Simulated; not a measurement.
**Scatterers in a linear B chain**

Wanted: T(E), conductance and thermopower of the chain with each of a few defects.

Calculated with an electronic-structure code; DFT PBE, plane waves, PAW; relaxation of a chain's period, in the first sound run; inputs show where later runs differ.

**1. The structure**

The cell holds 1 atom: 1 B. Cell: a = 7.500 Å, b = 7.500 Å, c = 1.562 Å, α = 90.0°, β = 90.0°, γ = 90.0°. Vacuum lies along a and b. The structure's axis is c.

**2. Relaxation of atoms and period**

Band widths follow the bond lengths, so the chain is relaxed first. The atoms and the third cell vector are free; the box across stays fixed as vacuum. Moments are seeded so that a magnetic state can form if it lies lower. A Fermi-Dirac smearing is set since the result may be a metal. The pressure printed is a third of the stress's trace over the whole box, vacuum included; only the stress along the axis is relaxed.

Contents of input.yaml:

```yaml
crystal:
  lattice:
    - [7.5, 0.0, 0.0]
    - [0.0, 7.5, 0.0]
    - [0.0, 0.0, 1.5624]
  atoms:
    - { symbol: B, position: [0.5, 0.5, 0.0], spin: 0.3 }
magnetization:
  spin_polarized: true
kpoints:
  mp_grid: { grid: [1, 1, 52] }
scf:
  occupations: { method: fermi_dirac, width: 0.05 }
hamiltonian:
  xc: pbe
relax:
  cell: { fix: [a, b, alpha, beta, gamma] }
  max_steps: 60
```

Started as:

```bash
> dft run input.yaml --threads 4 --pin off --max-ram 8192MiB --backend cpu --events-out ev --progress --plain --runs-dir out
```

Numbers of over 12 decimals in the logs are rounded to 6 here.

Log:

```text
Engine: dft, x86_64-unknown-linux-gnu
Pseudopotentials: kind: paw
Pseudopotential: B, paw, valence charge 3, recommended cutoff 420 eV (normal), B.paw
Functional definition: PBE
  parameter kappa = 0.804
  parameter beta = 0.066725
  exchange = pbe_x(kappa = kappa, mu = beta*pi^2/3)
  correlation = pbe_c(beta = beta)
Crystal: 1 atoms, lattice volume = 87.885 Å³
Basis set: ecut = 420 eV, 1733 PW (Γ), exchange–correlation on 108×108×24 points (8 copies of the dense FFT grid, shifted against one another)
Bands: 6, of which v1, the nominal top of the filled ones, is band 2 counted from 1 (1 counted from 0)
Symmetry: 16 space group operations
Space group: P4/mmm (ITA 123), of the structure as read, at distance tolerance 4.4e-5 Å
Magnetic group: BNS 123.339 (UNI 999), of the structure as read, at distance tolerance 4.4e-5 Å
k-points: 27 of 52
Non-local potential: B, projectors of the file, l = 0: 2, l = 1: 2, l = 2: 1
PAW form: soft (Blöchl's): semilocal exchange-correlation on the pseudo side does not see the compensation charge
PAW one-centre angular grid: B, 110 points (default); XC on 64 Gauss nodes
Initial density: superposition of atomic densities (neutral atoms: chi_scale 0, normalization atom)
Starting moments: Σ|m| = 0.3 μB on 1 of 1 site
Initial wavefunctions: pseudopotential atomic-orbital guess
Functional: x = pbe(κ = 0.804, μ = 0.219515), c = pbe(β = 0.066725)
SCF iter   1: F=—  HF=-154.910831 eV  |F-HF|=—  |Δ(HF+E_count)|=         —  Δρ=2.35e-2 (↑1.93e-2 ↓2.35e-2)  dr2=1.64e0  dr2_m=9.03e-3  M=0.125 μB ∫|m|=0.125 μB  β_m=0.30  ethr=3.10e-3  ⟨swp⟩=6.3  Hψ=2914  notcnv=0
preconditioner: auto → none  [insulator: Δε(μ)=0.137 eV  Ē_g=14.159 eV  σ=0.050 eV  W_gap=0.59  n_scr=8 (ndim 8)  ℏωp=6.9 eV  f_vac=0.588  D(μ)=0.56/eV (n_scr^D=4)  ε∞_Penn≈1.2]
SCF iter   2: F=—  HF=-154.428820 eV  |F-HF|=—  |Δ(HF+E_count)|=   4.82e-1  Δρ=1.45e-2 (↑1.14e-2 ↓1.45e-2)  dr2=5.24e-1  dr2_m=6.09e-3  M=0.107 μB ∫|m|=0.107 μB  β_m=0.30  ethr=3.10e-3  ⟨swp⟩=2.4  Hψ=1041  notcnv=0  defer=20
preconditioner: auto → LDOS  [metal: Δε(μ)=0.079 eV  Ē_g=13.345 eV  σ=0.050 eV  W_gap=0.38  n_scr=8 (ndim 8)  ℏωp=6.9 eV  f_vac=0.620  D(μ)=0.70/eV (n_scr^D=8)]
spin=Collinear: LDOS preconditioning applied to the charge; magnetization (m = ρ↑ − ρ↓) channel mixes plain (no charge-response kernel on spin).
SCF iter   3: F=—  HF=-154.228682 eV  |F-HF|=—  |Δ(HF+E_count)|=   2.00e-1  Δρ=3.81e-3 (↑3.81e-3 ↓3.08e-3)  dr2=1.64e-2  dr2_m=4.26e-3  M=0.085 μB ∫|m|=0.086 μB  β_m=0.30  ethr=3.10e-3  ⟨swp⟩=2.8  Hψ=633  notcnv=0  defer=20
SCF iter   4: F=—  HF=-154.228725 eV  |F-HF|=—  |Δ(HF+E_count)|=   4.36e-5  Δρ=2.69e-3 (↑2.69e-3 ↓2.53e-3)  dr2=5.83e-3  dr2_m=2.83e-3  M=0.067 μB ∫|m|=0.068 μB  β_m=0.30  ethr=5.46e-4  ⟨swp⟩=2.0  Hψ=598  notcnv=0  defer=33
SCF iter   5: F=—  HF=-154.230470 eV  |F-HF|=—  |Δ(HF+E_count)|=   1.74e-3  Δρ=1.64e-3 (↑1.64e-3 ↓1.54e-3)  dr2=1.67e-4  dr2_m=1.89e-3  M=0.051 μB ∫|m|=0.052 μB  β_m=0.30  ethr=1.94e-4  ⟨swp⟩=2.0  Hψ=486  notcnv=0  defer=33
SCF iter   6: F=—  HF=-154.232353 eV  |F-HF|=—  |Δ(HF+E_count)|=   1.88e-3  Δρ=1.30e-3 (↑1.30e-3 ↓1.29e-3)  dr2=5.03e-5  dr2_m=1.30e-3  M=0.039 μB ∫|m|=0.039 μB  β_m=0.30  ethr=5.56e-6  ⟨swp⟩=2.6  Hψ=480  notcnv=0  defer=33
SCF iter   7: F=—  HF=-154.233660 eV  |F-HF|=—  |Δ(HF+E_count)|=   1.31e-3  Δρ=1.04e-3 (↑1.04e-3 ↓1.04e-3)  dr2=6.24e-7  dr2_m=8.71e-4  M=0.029 μB ∫|m|=0.030 μB  β_m=0.30  ethr=1.68e-6  ⟨swp⟩=2.0  Hψ=593  notcnv=0  defer=33
SCF iter   8: F=—  HF=-154.234399 eV  |F-HF|=—  |Δ(HF+E_count)|=   7.39e-4  Δρ=8.44e-4 (↑8.44e-4 ↓8.44e-4)  dr2=2.11e-7  dr2_m=5.73e-4  M=0.022 μB ∫|m|=0.023 μB  β_m=0.30  ethr=2.08e-8  ⟨swp⟩=3.0  Hψ=466  notcnv=0  defer=33
Mixer restart at iter 8: flushing history
spin-set hold released at iteration 8 (site moments contracting): the magnetisation degrees of freedom join the quasi-Newton model from the next iteration; the mixer history was flushed
SCF iter   9: F=—  HF=-154.234901 eV  |F-HF|=—  |Δ(HF+E_count)|=   5.02e-4  Δρ=6.77e-4 (↑6.77e-4 ↓6.77e-4)  dr2=1.22e-7  dr2_m=3.70e-4  M=0.017 μB ∫|m|=0.018 μB  β_m=0.53  ethr=7.04e-9  ⟨swp⟩=3.1  Hψ=462  notcnv=0  defer=33
SCF iter  10: F=—  HF=-154.235810 eV  |F-HF|=—  |Δ(HF+E_count)|=   9.09e-4  Δρ=1.01e-4 (↑1.01e-4 ↓1.01e-4)  dr2=8.21e-10  dr2_m=8.21e-6  M=0.003 μB ∫|m|=0.003 μB  β_m=0.80  ethr=4.06e-9  ⟨swp⟩=3.8  Hψ=534  notcnv=0  defer=33
SCF iter  11: F=—  HF=-154.235841 eV  |F-HF|=—  |Δ(HF+E_count)|=   3.10e-5  Δρ=2.30e-5 (↑2.29e-5 ↓2.30e-5)  dr2=8.97e-11  dr2_m=4.24e-7  M=0.001 μB ∫|m|=0.001 μB  β_m=0.90  ethr=2.74e-11  ⟨swp⟩=5.1  Hψ=796  notcnv=0
SCF iter  12: F=—  HF=-154.235842 eV  |F-HF|=—  |Δ(HF+E_count)|=   1.41e-6  Δρ=5.20e-7 (↑5.20e-7 ↓5.07e-7)  dr2=1.09e-12  dr2_m=2.12e-10  M=0.000 μB ∫|m|=0.000 μB  β_m=0.95  ethr=2.99e-12  ⟨swp⟩=4.6  Hψ=744  notcnv=0
SCF iter  13: F=-154.235842 eV  HF=-154.235842 eV  |F-HF|=3.89e-12  |Δ(HF+E_count)|=  9.58e-10  Δρ=4.39e-8 (↑3.40e-8 ↓4.39e-8)  dr2=1.46e-13  dr2_m=1.21e-12  M=0.000 μB ∫|m|=0.000 μB  ethr=1.00e-12  ⟨swp⟩=3.0  Hψ=589  notcnv=0
WARN: the starting moments were not kept: the SCF closed with an absolute magnetisation of 5.6e-7 μB, where they sum to 0.3 μB in size (1 site). That is at most 0.1 of that sum. Measured as dr2_m measures the in/out step, that magnetisation stands 6.6e-14 eV from none, at or under the dr2_threshold of 1.0e-7 eV: it is no larger than a step whose dr2_m would equal this threshold. The system may hold no moment; this SC [...]
SCF 1 converged in 13 iterations: F = -154.235842 eV  dr2 = 1.46e-13
  greatest PAW one-centre occupation: 0.592 electrons in one spin orbital (limit 2), on the B atom at site 0 (counted from 0), in its partial waves of l = 0
relax step   1: F+E_penalty+E_count = -154.23584231 eV  Δ(F+E_penalty+E_count) = +0.000e0 eV  max|allowed force component| = 0.000e0 eV/Å  Δτ_max = 0.0000 Å  P = -0.327 GPa  Ω = 87.885 Å³  fix = [a, b, alpha, beta, gamma]  reactions: a +0.061, b +0.061 GPa  (13 SCF iters, dr2 threshold 1.00e-7 eV, accepted)
Crystal: 1 atoms, lattice volume = 87.414 Å³
Basis set: ecut = 420 eV, 1725 PW (Γ), exchange–correlation on 108×108×24 points (8 copies of the dense FFT grid, shifted against one another)
Initial density: handed on by an earlier stage of this run
Starting moments: Σ|m| = 0.3 μB on 1 of 1 site; this step starts from the density that it was given
Initial wavefunctions: those handed on with the density
iter 1 solved again at ethr=1.62e-5 eV; its pass at ethr=3.10e-3 eV (dr2=4.87e-4 eV) is discarded
[...]
Crystal: 1 atoms, lattice volume = 87.134 Å³
iter 1 solved again at ethr=5.92e-6 eV; its pass at ethr=3.10e-3 eV (dr2=1.77e-4 eV) is discarded
SCF iter   1: F=—  HF=-154.238648 eV  |F-HF|=—  |Δ(HF+E_count)|=         —  Δρ=2.31e-4 (↑2.09e-4 ↓2.31e-4)  dr2=2.06e-4  dr2_m=2.11e-7  M=0.000 μB ∫|m|=0.000 μB  β_m=0.30  ethr=5.92e-6  ⟨swp⟩=2.0  Hψ=3395  notcnv=0
preconditioner: auto → none  [insulator: Δε(μ)=0.287 eV  Ē_g=12.595 eV  σ=0.050 eV  W_gap=0.89  n_scr=8 (ndim 8)  ℏωp=6.9 eV  f_vac=0.647  D(μ)=0.31/eV (n_scr^D=0)  ε∞_Penn≈1.3]
SCF iter   2: F=—  HF=-154.238581 eV  |F-HF|=—  |Δ(HF+E_count)|=   6.70e-5  Δρ=1.31e-4 (↑1.16e-4 ↓1.31e-4)  dr2=5.60e-5  dr2_m=1.17e-7  M=0.000 μB ∫|m|=0.000 μB  β_m=0.47  ethr=5.92e-6  ⟨swp⟩=1.4  Hψ=375  notcnv=0
SCF iter   3: F=—  HF=-154.238557 eV  |F-HF|=—  |Δ(HF+E_count)|=   2.40e-5  Δρ=1.61e-5 (↑1.46e-5 ↓1.61e-5)  dr2=3.00e-7  dr2_m=1.69e-8  M=0.000 μB ∫|m|=0.000 μB  β_m=0.68  ethr=1.87e-6  ⟨swp⟩=2.0  Hψ=404  notcnv=0
iter 4 did not close the SCF: its close was put off for a magnetic moment that had not settled (scf_convergence_deferred on its scf_iter line)
SCF iter   4: F=-154.238557 eV  HF=-154.238557 eV  |F-HF|=1.85e-9  |Δ(HF+E_count)|=   8.52e-9  Δρ=1.74e-6 (↑1.74e-6 ↓1.39e-6)  dr2=2.18e-9  dr2_m=7.93e-10  M=0.000 μB ∫|m|=0.000 μB  β_m=0.84  ethr=3.33e-9  ⟨swp⟩=4.0  Hψ=747  notcnv=0
iter 5 did not close the SCF: its close was put off for a magnetic moment that had not settled (scf_convergence_deferred on its scf_iter line)
SCF iter   5: F=-154.238557 eV  HF=-154.238557 eV  |F-HF|=1.37e-10  |Δ(HF+E_count)|=   2.41e-9  Δρ=3.00e-7 (↑3.00e-7 ↓2.78e-7)  dr2=9.75e-12  dr2_m=6.30e-11  M=0.000 μB ∫|m|=0.000 μB  β_m=0.92  ethr=7.27e-11  ⟨swp⟩=1.2  Hψ=907  notcnv=0
SCF iter   6: F=-154.238557 eV  HF=-154.238557 eV  |F-HF|=3.44e-12  |Δ(HF+E_count)|=  1.93e-10  Δρ=4.72e-8 (↑4.23e-8 ↓4.72e-8)  dr2=2.59e-13  dr2_m=1.54e-12  M=0.000 μB ∫|m|=0.000 μB  ethr=1.00e-12  ⟨swp⟩=1.0  Hψ=899  notcnv=0
the starting moments were not kept: the SCF closed with an absolute magnetisation of 1.1e-6 μB, where they sum to 0.3 μB in size (1 site). That is at most 0.1 of that sum. Measured as dr2_m measures the in/out step, that magnetisation stands 3.5e-13 eV from none, at or under the dr2_threshold of 1.0e-7 eV: it is no larger than a step whose dr2_m would equal this threshold.
SCF 3 converged in 6 iterations: F = -154.238557 eV  dr2 = 2.59e-13
  greatest PAW one-centre occupation: 0.598 electrons in one spin orbital (limit 2), on the B atom at site 0 (counted from 0), in its partial waves of l = 0
relax step   3: F+E_penalty+E_count = -154.23855667 eV  Δ(F+E_penalty+E_count) = -3.991e-4 eV  max|allowed force component| = 0.000e0 eV/Å  Δτ_max = 0.0000 Å  P = +0.045 GPa  Ω = 87.134 Å³  energy of the carried Pulay correction = +1.264e-4 eV  fix = [a, b, alpha, beta, gamma]  reactions: a +0.062, b +0.062 GPa  (6 SCF iters, dr2 threshold 1.00e-7 eV, accepted)
Initial wavefunctions: pseudopotential atomic-orbital guess (no wavefunctions were taken with the density)
iter 1 solved again at ethr=3.92e-7 eV; its pass at ethr=3.10e-3 eV (dr2=1.18e-5 eV) is discarded
SCF iter   1: F=—  HF=-154.238446 eV  |F-HF|=—  |Δ(HF+E_count)|=         —  Δρ=6.34e-6 (↑6.34e-6 ↓6.33e-6)  dr2=1.37e-8  dr2_m=1.53e-12  M=0.000 μB ∫|m|=0.000 μB  β_m=0.30  ethr=3.92e-7  ⟨swp⟩=3.1  Hψ=3810  notcnv=0
eigensolver tolerance schedule: the retry pair's looser diagonalisation over-reported the residual by 858.21 of it (diagonalisation noise at 0.12 of the residual, at the tolerance the schedule requests for it); recorded, not acted on — ethr = c·dr2/N_el stays at c = 1.0e-1
preconditioner: auto → none  [insulator: Δε(μ)=0.288 eV  Ē_g=12.576 eV  σ=0.050 eV  W_gap=0.89  n_scr=8 (ndim 8)  ℏωp=6.9 eV  f_vac=0.648  D(μ)=0.31/eV (n_scr^D=0)  ε∞_Penn≈1.3]
SCF iter   2: F=—  HF=-154.238446 eV  |F-HF|=—  |Δ(HF+E_count)|=   1.69e-7  Δρ=4.47e-6 (↑4.47e-6 ↓4.46e-6)  dr2=6.77e-9  dr2_m=9.74e-13  M=0.000 μB ∫|m|=0.000 μB  β_m=0.65  ethr=4.56e-10  ⟨swp⟩=2.3  Hψ=433  notcnv=0
SCF iter   3: F=—  HF=-154.238446 eV  |F-HF|=—  |Δ(HF+E_count)|=   3.17e-8  Δρ=1.07e-7 (↑1.07e-7 ↓1.03e-7)  dr2=3.77e-11  dr2_m=5.43e-14  M=0.000 μB ∫|m|=0.000 μB  β_m=0.58  ethr=2.26e-10  ⟨swp⟩=2.1  Hψ=406  notcnv=0
SCF iter   4: F=-154.238446 eV  HF=-154.238446 eV  |F-HF|=2.19e-12  |Δ(HF+E_count)|=  1.56e-10  Δρ=4.21e-8 (↑4.21e-8 ↓3.85e-8)  dr2=3.66e-12  dr2_m=2.56e-14  M=0.000 μB ∫|m|=0.000 μB  ethr=1.00e-12  ⟨swp⟩=5.4  Hψ=860  notcnv=0
the starting moments were not kept: the SCF closed with an absolute magnetisation of 1.5e-7 μB, where they sum to 0.3 μB in size (1 site). That is at most 0.1 of that sum. Measured as dr2_m measures the in/out step, that magnetisation stands 6.0e-15 eV from none, at or under the dr2_threshold of 1.0e-11 eV: it is no larger than a step whose dr2_m would equal this threshold.
SCF 4 converged in 4 iterations: F = -154.238446 eV  dr2 = 3.66e-12
relax step   4: F+E_penalty+E_count = -154.23844643 eV  Δ(F+E_penalty+E_count) = +1.102e-4 eV  max|allowed force component| = 0.000e0 eV/Å  Δτ_max = 0.0000 Å  P = +0.043 GPa  Ω = 87.134 Å³  fix = [a, b, alpha, beta, gamma]  reactions: a +0.061, b +0.061 GPa  stress off target by 7.02e-3 GPa on what of the cell is left free  SCF on the basis re-selected at this cell (its energy is not comparable with the rows above)  (4 SCF iters)
basis re-selected at this cell: Δ(F+E_penalty+E_count) = +1.102e-4 eV, ΔP = -0.002 GPa vs the last step (what re-selecting the basis moved, of the pressure what is left beyond the Pulay correction that the steps carried, after the strain that the cell walked since its last selection, with what the two solves' SCF thresholds leave and, on support functions, any second-order correction that the steps lacked; it is no measure of the basis error at this ecutwfc). This SCF's stress stands 7.02e-3 GPa from its target on what of the cell is left free (relax.cell.stress_tol is 5.00e-2 GPa) and its largest allowed force component is 0.00e0 eV/Å (relax.f_tol is 1.00e-2 eV/Å): [rest of the remark cut]
SCF converged after 4 iterations
Magnetization: 0.0000 μB (1.5000 up, 1.5000 down)
Absolute magnetization: 0.0000 μB (∫|ρ↑−ρ↓|, with the PAW one-centre terms)
Spin contamination: 0.0000 ħ² per cell (⟨S²⟩ above its minimum at these occupations)
Per-site moments (μB) at R_I (Å): [(2.37226875191496e-8, 0.638982)]
Free energy (F): -154.238446 eV
Harris-Foulkes:  -154.238446 eV  (|F-HF|=2.19e-12)
Internal energy: -154.235215 eV  (E = F + TS)
E sigma→0 (E₀):  -154.236831 eV
Entropy (-TS):   -0.003232 eV (-3.232 meV/atom)
Fermi energy:    -4.521076 eV
--- Per-component energies (eV) ---
  E_band       = -25.423237
  E_kinetic    = 43.758101
  E_local      = -186.356920  (includes V_loc(G=0)·N_el)
  E_nonlocal   = 13.572526
  E_hartree    = 70.550116
  E_xc         = -29.654254
  E_vxc        = -34.684663  (∫ρ·V_xc dr)
  E_paw        = -78.720908  (= ΣΔE_a)
  E_vpaw       = -2.812531  (= ΣTr[D̂ρ^β])
  E_aug_tail   = -0.000003  (compensation charges beyond the density's cutoff)
  E_ewald      = 12.616128
  E_smearing   = -0.003232  (= −TS)
  E_closure    = -0.000000  (closes the sum)
  Σ components = -154.238446   (vs F -154.238446, Δ=0.00e0)
--- Forces (eV/Å), atoms counted from 1 ---
  atom   1  B      0.00000000    -0.00000000     0.00000000
  max |Σ_I F_I| component: 5.52e-30 eV/Å
--- Stress (GPa, compression-positive) ---
        0.061141       0.000000       0.000000
        0.000000       0.061141       0.000000
        0.000000       0.000000       0.007015
  P = ⅓ Tr σ = 0.0431 GPa (0.431 kbar)
--- Relaxed structure (3 steps of the walk, 3 accepted, 1 SCFs on fresh bases) ---
  F+E_penalty+E_count = -154.23844643 eV   max|allowed force component| = 0.000e0 eV/Å   (the final SCF, on the basis selected at the relaxed cell)
  cell:  # Å, volume = 87.1339 Å³
    - [7.5, 0.0, 0.0]
    - [0.0, 7.5, 0.0]
    - [0.0, 0.0, 1.549048]
  atoms:
    - { symbol: B, position: [0.5, 0.5, 0.0] }
```

Wall time 2.3 s (4 threads of AMD EPYC 9R14 (Zen 4), shared host); peak memory 0.38 GiB.

Relaxation path:

```csv
step,energy less that of the first step (eV),largest force component (eV/Å),pressure (GPa),volume (Å³)
1,0.0000,0.0000,-0.33,87.89
2,-0.0023,0.0000,-0.10,87.41
3,-0.0027,0.0000,0.05,87.13
4*,-0.0026,0.0000,0.04,87.13
```

Relaxation steps marked * repeat the geometry before them on a plane-wave basis chosen anew for their cell, so energy and pressure can jump there.

| cell as run | before | after | change |
| --- | --- | --- | --- |
| c (Å) | 1.562 | 1.549 | -0.9 % |

Final coordinates:

```xyz
1
Lattice="7.5000 0.0000 0.0000 0.0000 7.5000 0.0000 0.0000 0.0000 1.5490" Properties=species:S:1:pos:R:3
B     3.7500    3.7500    0.0000
```

Numbers from this step:

* energy at zero smearing: -154.2368 eV
* cell length along the wire: 1.549 Å

The cell's length comes to 1.549 Å with no moment.

(Part 1 of 5 ends here.)

[Logs are printed without paths, hosts, clocks, repeated set-up lines and the standing remarks that a program may print on its own settings, such as how far it seeks lower states.]

[Hosts, paths, dates, database ids (printed as entryN), source tags and the programs' standing remarks are cut or masked in the printed files.]
